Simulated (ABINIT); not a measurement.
### SrSi3 (Pm-3m): zone-centre phonons

Symmetry: Pm-3m, No. 221, cubic system. The conventional cell has a = 4.223 Å, b = 4.223 Å, c = 4.223 Å, α = 90.00°, β = 90.00°, γ = 90.00°. Sr has 12 Si at 2.99 Å nearest. Si has 4 Sr at 2.99 Å and 8 Si at 2.99 Å nearest. Farther neighbours are not listed.

| Quantity | Value |
| --- | --- |
| method | DFT LDA, scalar-relativistic, plane waves, PseudoDojo norm-conserving pseudopotentials |
| program | ABINIT 10.8.3 |
| settings of one run | cutoff 28 Ha, 6×6×6 k-mesh, nonlocal form spherical harmonics, fermi-dirac occupations, smearing width 0.01 Ha, q point (0, 0, 0), tolvrs 1.00e-10 |
| notes | The structure was built from a prototype and need not be the compound’s stable phase. In a metal the frequencies hang on the k mesh and the smearing, most of all near Kohn anomalies. |
| space group after relaxation | Pm-3m |
| volume per atom | 18.8 Å³ |
| highest optical zone-centre mode (no LO-TO term) | 274.1 cm⁻¹ |
| lowest optical zone-centre mode | -192.6 cm⁻¹ |
| imaginary optical modes at the zone centre (no q mesh in this session) | yes |

At the LDA level the optical modes of SrSi3 (Pm-3m) at the zone centre run from 193i to 274 cm⁻¹, so the structure is a saddle point, with 3 modes beyond 10i cm⁻¹ there. These are harmonic frequencies: anharmonic shifts and widths and the lattice's thermal expansion are left out.

Measured cost of this study's runs, whether or not they are used above (ABINIT, LDA, SrSi3, 4 atoms), on shared hosts:

| run | k-mesh | cutoff | hardware | runs | wall time |
| --- | --- | --- | --- | --- | --- |
| single point | 4×4×4 | 28 Ha | 4 MPI ranks of Arm Neoverse V1 | 1 | 9.6 s |
| relax cell and atoms | 4×4×4 | 29 Ha | 4 MPI ranks of Arm Neoverse V1 | 2 | 11 to 72 s each |
| relax cell and atoms | 6×6×6 | 35 Ha | 4 MPI ranks of Arm Neoverse V1 | 1 | 67 s |
| single point | 6×6×6 | 28 Ha | 4 MPI ranks of Arm Neoverse V1 | 1 | 13 s |
| zone-centre linear response | 6×6×6 | 28 Ha | 4 MPI ranks of Arm Neoverse V1 | 1 | 79 s |
| zone-centre analysis | 6×6×6 | 28 Ha | 1 thread of Arm Neoverse V1 | 2 | 0.49 to 0.5 s each |

Each time is that of one step. Some steps read the files of earlier runs, which need not all be listed here.

[Hosts, paths, dates, database ids (printed as entryN), source tags and the programs' standing remarks are cut or masked in the printed files.]
